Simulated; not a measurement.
# HfSeS (2H monolayer (Janus)): band edges against the vacuum level, part 2 of 2

Wanted: ionisation potential and electron affinity of HfSeS (2H monolayer (Janus)) from density functionals and G0W0.

Density functionals and G0W0, plane waves, PAW, Coulomb interaction cut off across the vacuum. Known limits of the many-body steps: not at the basis limit; coarse mesh for a sheet; no spin-orbit coupling.

So far. Step 4 (PBE0, 6×6×1 mesh): The gap stands +1.41 eV against PBE. Step 5 (G0W0@PBE, 97 bands, 6×6×1 mesh): The gap on the mesh goes from 1.02 eV to 1.78 eV, a correction of +0.77 eV. Between the two edge states, bare exchange in place of the xc potential would open the gap by 5.90 eV, and correlation takes back 5.13 eV. The start differs from the 0.98 eV found before because this mesh misses an edge.

### Step 6. G0W0@PBE, 231 bands, 6×6×1 mesh

Level of this step: G0W0 on PBE, plane waves, PAW.

Bands and screening cutoff are moved together, since each hides the error of the other.

The input, input.yaml:

```yaml
crystal:
  lattice:
    - [3.6118095784, 0.0, 0.0]
    - [-1.8059047892, 3.1279188485, 0.0]
    - [0.0, 0.0, 29.7]
  atoms:
    - { symbol: Hf, position: [0.3333333333, 0.6666666667, 0.5039189621] }
    - { symbol: S, position: [0.6666666667, 0.3333333333, 0.5545646135] }
    - { symbol: Se, position: [0.6666666667, 0.3333333333, 0.4454353865] }
  periodic: [true, true, false]
kpoints:
  mp_grid: { grid: [6, 6, 1] }
hamiltonian:
  xc: pbe
scf:
  occupations: { method: fixed }
gw:
  n_empty_bands: 207
  ecut_chi: 42.0
  qp_bands: [v2, c2]
  qp_kpoints: band_edges
  screening: { model: contour_deformation }
```

The run is started by

```bash
$ dft run input.yaml --threads 8 --pin off --max-ram 13824MiB --backend cpu --events-out ev --progress --plain --runs-dir out
```

Numbers of over 12 decimals in the logs are rounded to 6 here.

The log of the run:

```text
[...]
Crystal: 3 atoms, lattice volume = 335.534 Å³
Basis set: ecut = 420 eV, 6435 PW (Γ)
Bands: 29, of which v1, the nominal top of the filled ones, is band 24 counted from 1 (23 counted from 0)
Symmetry: 6 space group operations
[...]
k-points: 7 of 36 (time reversal used)
[...]
5    26     -2.4416   -10.8197    -5.0704   -16.7661  0.7180    -1.4553    -1.5657  root ?
     6    23     -8.1813   -17.4238     2.8038   -14.2003  0.6561    -8.5845    -8.6010  root
     6    24     -7.0396   -18.1124     2.4473   -15.3321  0.6890    -7.3812    -7.3727  root
     6    25     -4.7235   -10.1860    -4.1617   -15.0614  0.6980    -3.9566    -4.0098  root
     6    26     -3.2629   -10.0416    -4.9705   -15.8828  0.7648    -2.2978    -2.3921  root
[key lines of the parts left out:]
SCF converged after 9 iterations
Free energy (F): -22096.290201 eV
Fermi energy:    -6.583422 eV
```

The job ended after 39 s (8 threads of Arm Neoverse V1, shared host; peak memory 3.1 GiB).

Numbers from this step:

```
bands summed                                 : 231
plane waves in the screening matrix          : 181
G0W0 gap on the mesh                         : 1.802 eV
k of the valence top                         : 0, 0, 0
k of the conduction bottom                   : 0, -0.5, 0
starting gap on the mesh                     : 1.015 eV
least direct G0W0 gap on the computed points : 2.242 eV
```

Against the run with 6×6×1 mesh, 73 empty bands, screening to 21 eV, the gap moves by +0.02 eV.

### Step 7. G0W0@PBE, 470 bands, 6×6×1 mesh

Changes to input.yaml since step 6:

```diff
@@ -16,5 +16,6 @@
   occupations: { method: fixed }
+  convergence: { dr2_threshold: 1.0e-10 }
 gw:
-  n_empty_bands: 207
-  ecut_chi: 42.0
+  n_empty_bands: 446
+  ecut_chi: 70.0
   qp_bands: [v2, c2]
```

The log of the run:

```text
[...]
Crystal: 3 atoms, lattice volume = 335.534 Å³
Basis set: ecut = 420 eV, 6435 PW (Γ)
Bands: 29, of which v1, the nominal top of the filled ones, is band 24 counted from 1 (23 counted from 0)
Symmetry: 6 space group operations
[...]
k-points: 7 of 36 (time reversal used)
[...]
1    26     -2.6706   -10.5337    -4.0938   -15.2896  0.7172    -1.9711    -2.0084  root
[...]
6    23     -8.1812   -17.4238     2.6239   -14.2003  0.6500    -8.7591    -8.7809  root
     6    24     -7.0394   -18.1125     2.2396   -15.3321  0.6832    -7.6063    -7.5803  root
     6    25     -4.7232   -10.1859    -4.3187   -15.0613  0.6935    -4.1371    -4.1664  root
     6    26     -3.2627   -10.0416    -5.1583   -15.8828  0.7632    -2.5261    -2.5797  root
[key lines of the parts left out:]
SCF converged after 13 iterations
Free energy (F): -22096.290201 eV
Fermi energy:    -6.583236 eV
```

It took 2.7 min on 8 threads; peak memory 7.3 GiB.

This step gave:

```yaml
bands_summed: 470
plane_waves_in_the_screening_matrix: 479
g0w0_gap_on_the_mesh: 1.895 eV
k_of_the_valence_top: 0, 0, 0
k_of_the_conduction_bottom: 0, -0.5, 0
starting_gap_on_the_mesh: 1.015 eV
least_direct_g0w0_gap_on_the_computed_points: 2.318 eV
```

Against the run with 6×6×1 mesh, 207 empty bands, screening to 42 eV, the gap moves by +0.09 eV.

### Step 8. G0W0@PBE, 843 bands, 6×6×1 mesh

Changes to input.yaml since step 7:

```diff
@@ -16,6 +16,5 @@
   occupations: { method: fixed }
-  convergence: { dr2_threshold: 1.0e-10 }
 gw:
-  n_empty_bands: 446
-  ecut_chi: 70.0
+  n_empty_bands: 819
+  ecut_chi: 105.0
   qp_bands: [v2, c2]
```

The log of the run:

```text
[...]
Crystal: 3 atoms, lattice volume = 335.534 Å³
Basis set: ecut = 420 eV, 6435 PW (Γ)
Bands: 29, of which v1, the nominal top of the filled ones, is band 24 counted from 1 (23 counted from 0)
Symmetry: 6 space group operations
[...]
k-points: 7 of 36 (time reversal used)
[...]
1    26     -2.6708   -10.5338    -4.2161   -15.2897  0.7158    -2.1069    -2.1310  root
[...]
6    23     -8.1813   -17.4238     2.4901   -14.2003  0.6463    -8.8956    -8.9147  root
     6    24     -7.0396   -18.1124     2.0896   -15.3321  0.6808    -7.7785    -7.7304  root
     6    25     -4.7235   -10.1860    -4.4282   -15.0614  0.6912    -4.2574    -4.2763  root
     6    26     -3.2629   -10.0416    -5.2650   -15.8828  0.7683    -2.6416    -2.6867  root
[key lines of the parts left out:]
SCF converged after 9 iterations
Free energy (F): -22096.290201 eV
Fermi energy:    -6.583422 eV
```

Elapsed: 13 min, on 8 threads; peak memory 11 GiB; 1.6 h of CPU time.

Numbers from this step:

| Quantity | Value |
| --- | --- |
| bands summed | 843 |
| plane waves in the screening matrix | 727 |
| G0W0 gap on the mesh | 1.971 eV |
| k of the valence top | 0, 0, 0 |
| k of the conduction bottom | 0, -0.5, 0 |
| starting gap on the mesh | 1.015 eV |
| least direct G0W0 gap on the computed points | 2.384 eV |

Against the run with 6×6×1 mesh, 446 empty bands, screening to 70 eV, the gap moves by +0.08 eV.

### Step 9. Edges on one scale

Energies in eV below the vacuum level of the top face. Times are wall times on 8 threads of Arm Neoverse V1, shared host, good to a factor of about two.

```csv
level,mesh,ionisation potential,electron affinity,difference,time
PBE,6×6×1,6.54,5.56,0.98,2.9 s
HSE06,6×6×1,7.16,5.45,1.70,57 s
PBE0,6×6×1,7.52,5.13,2.39,56 s
"G0W0@PBE, 97 bands",6×6×1,6.49,4.70,1.78,13 s
"G0W0@PBE, 231 bands",6×6×1,6.76,4.96,1.80,39 s
"G0W0@PBE, 470 bands",6×6×1,6.99,5.10,1.90,2.7 min
"G0W0@PBE, 843 bands",6×6×1,7.16,5.19,1.97,13 min
```

### Step 10. What came out

```json
{
 "PBE": "IP 6.54 eV, EA 5.56 eV",
 "HSE06": "IP 7.16 eV, EA 5.45 eV",
 "PBE0": "IP 7.52 eV, EA 5.13 eV",
 "G0W0@PBE, 843 bands (short of the band limit)": "IP 7.16 eV, EA 5.19 eV",
 "estimated G0W0 limit": "IP 7.37 eV, EA 5.30 eV",
 "known limits": "not at the basis limit; coarse mesh for a sheet; no spin-orbit coupling"
}
```

In words: From 97 to 843 bands the ionisation potential grows by +0.67 eV while the gap changes by +0.19 eV. A line in one over the bands estimates limits of 7.37 eV and 5.30 eV; the pair below gives 7.22 eV for the first, so the estimate is still climbing and is likely low. The 6×6×1 mesh misses a band edge: over a band path and the mesh of a run apart the PBE gap is 0.98 eV, so the G0W0 gap over the zone may lie about 0.03 eV below its value on the mesh. Absolute G0W0 levels, the valence edge above all, usually converge more slowly with bands than the gap, and all values hold for this one mesh. The mesh in the plane is coarse for a sheet; gap and any exciton binding can still move on denser ones. The many-body steps are scalar-relativistic: spin-orbit coupling is not in them.

[Paths, hosts, dates, memory and timing lines, banners, echoed tables and standing remarks are left out of the program output.]

[Logs are printed without paths, hosts, clocks, repeated set-up lines and the standing remarks that a program may print on its own settings, such as how far it seeks lower states.]

[Runs of the session that timed out or met a known fault of the program may be left out.]

[Cells called generated may have been cut or substituted from an entry of the Crystallography Open Database or the Materials Project.]

[Hosts, paths, dates, database ids (printed as entryN), source tags and the programs' standing remarks are cut or masked in the printed files.]
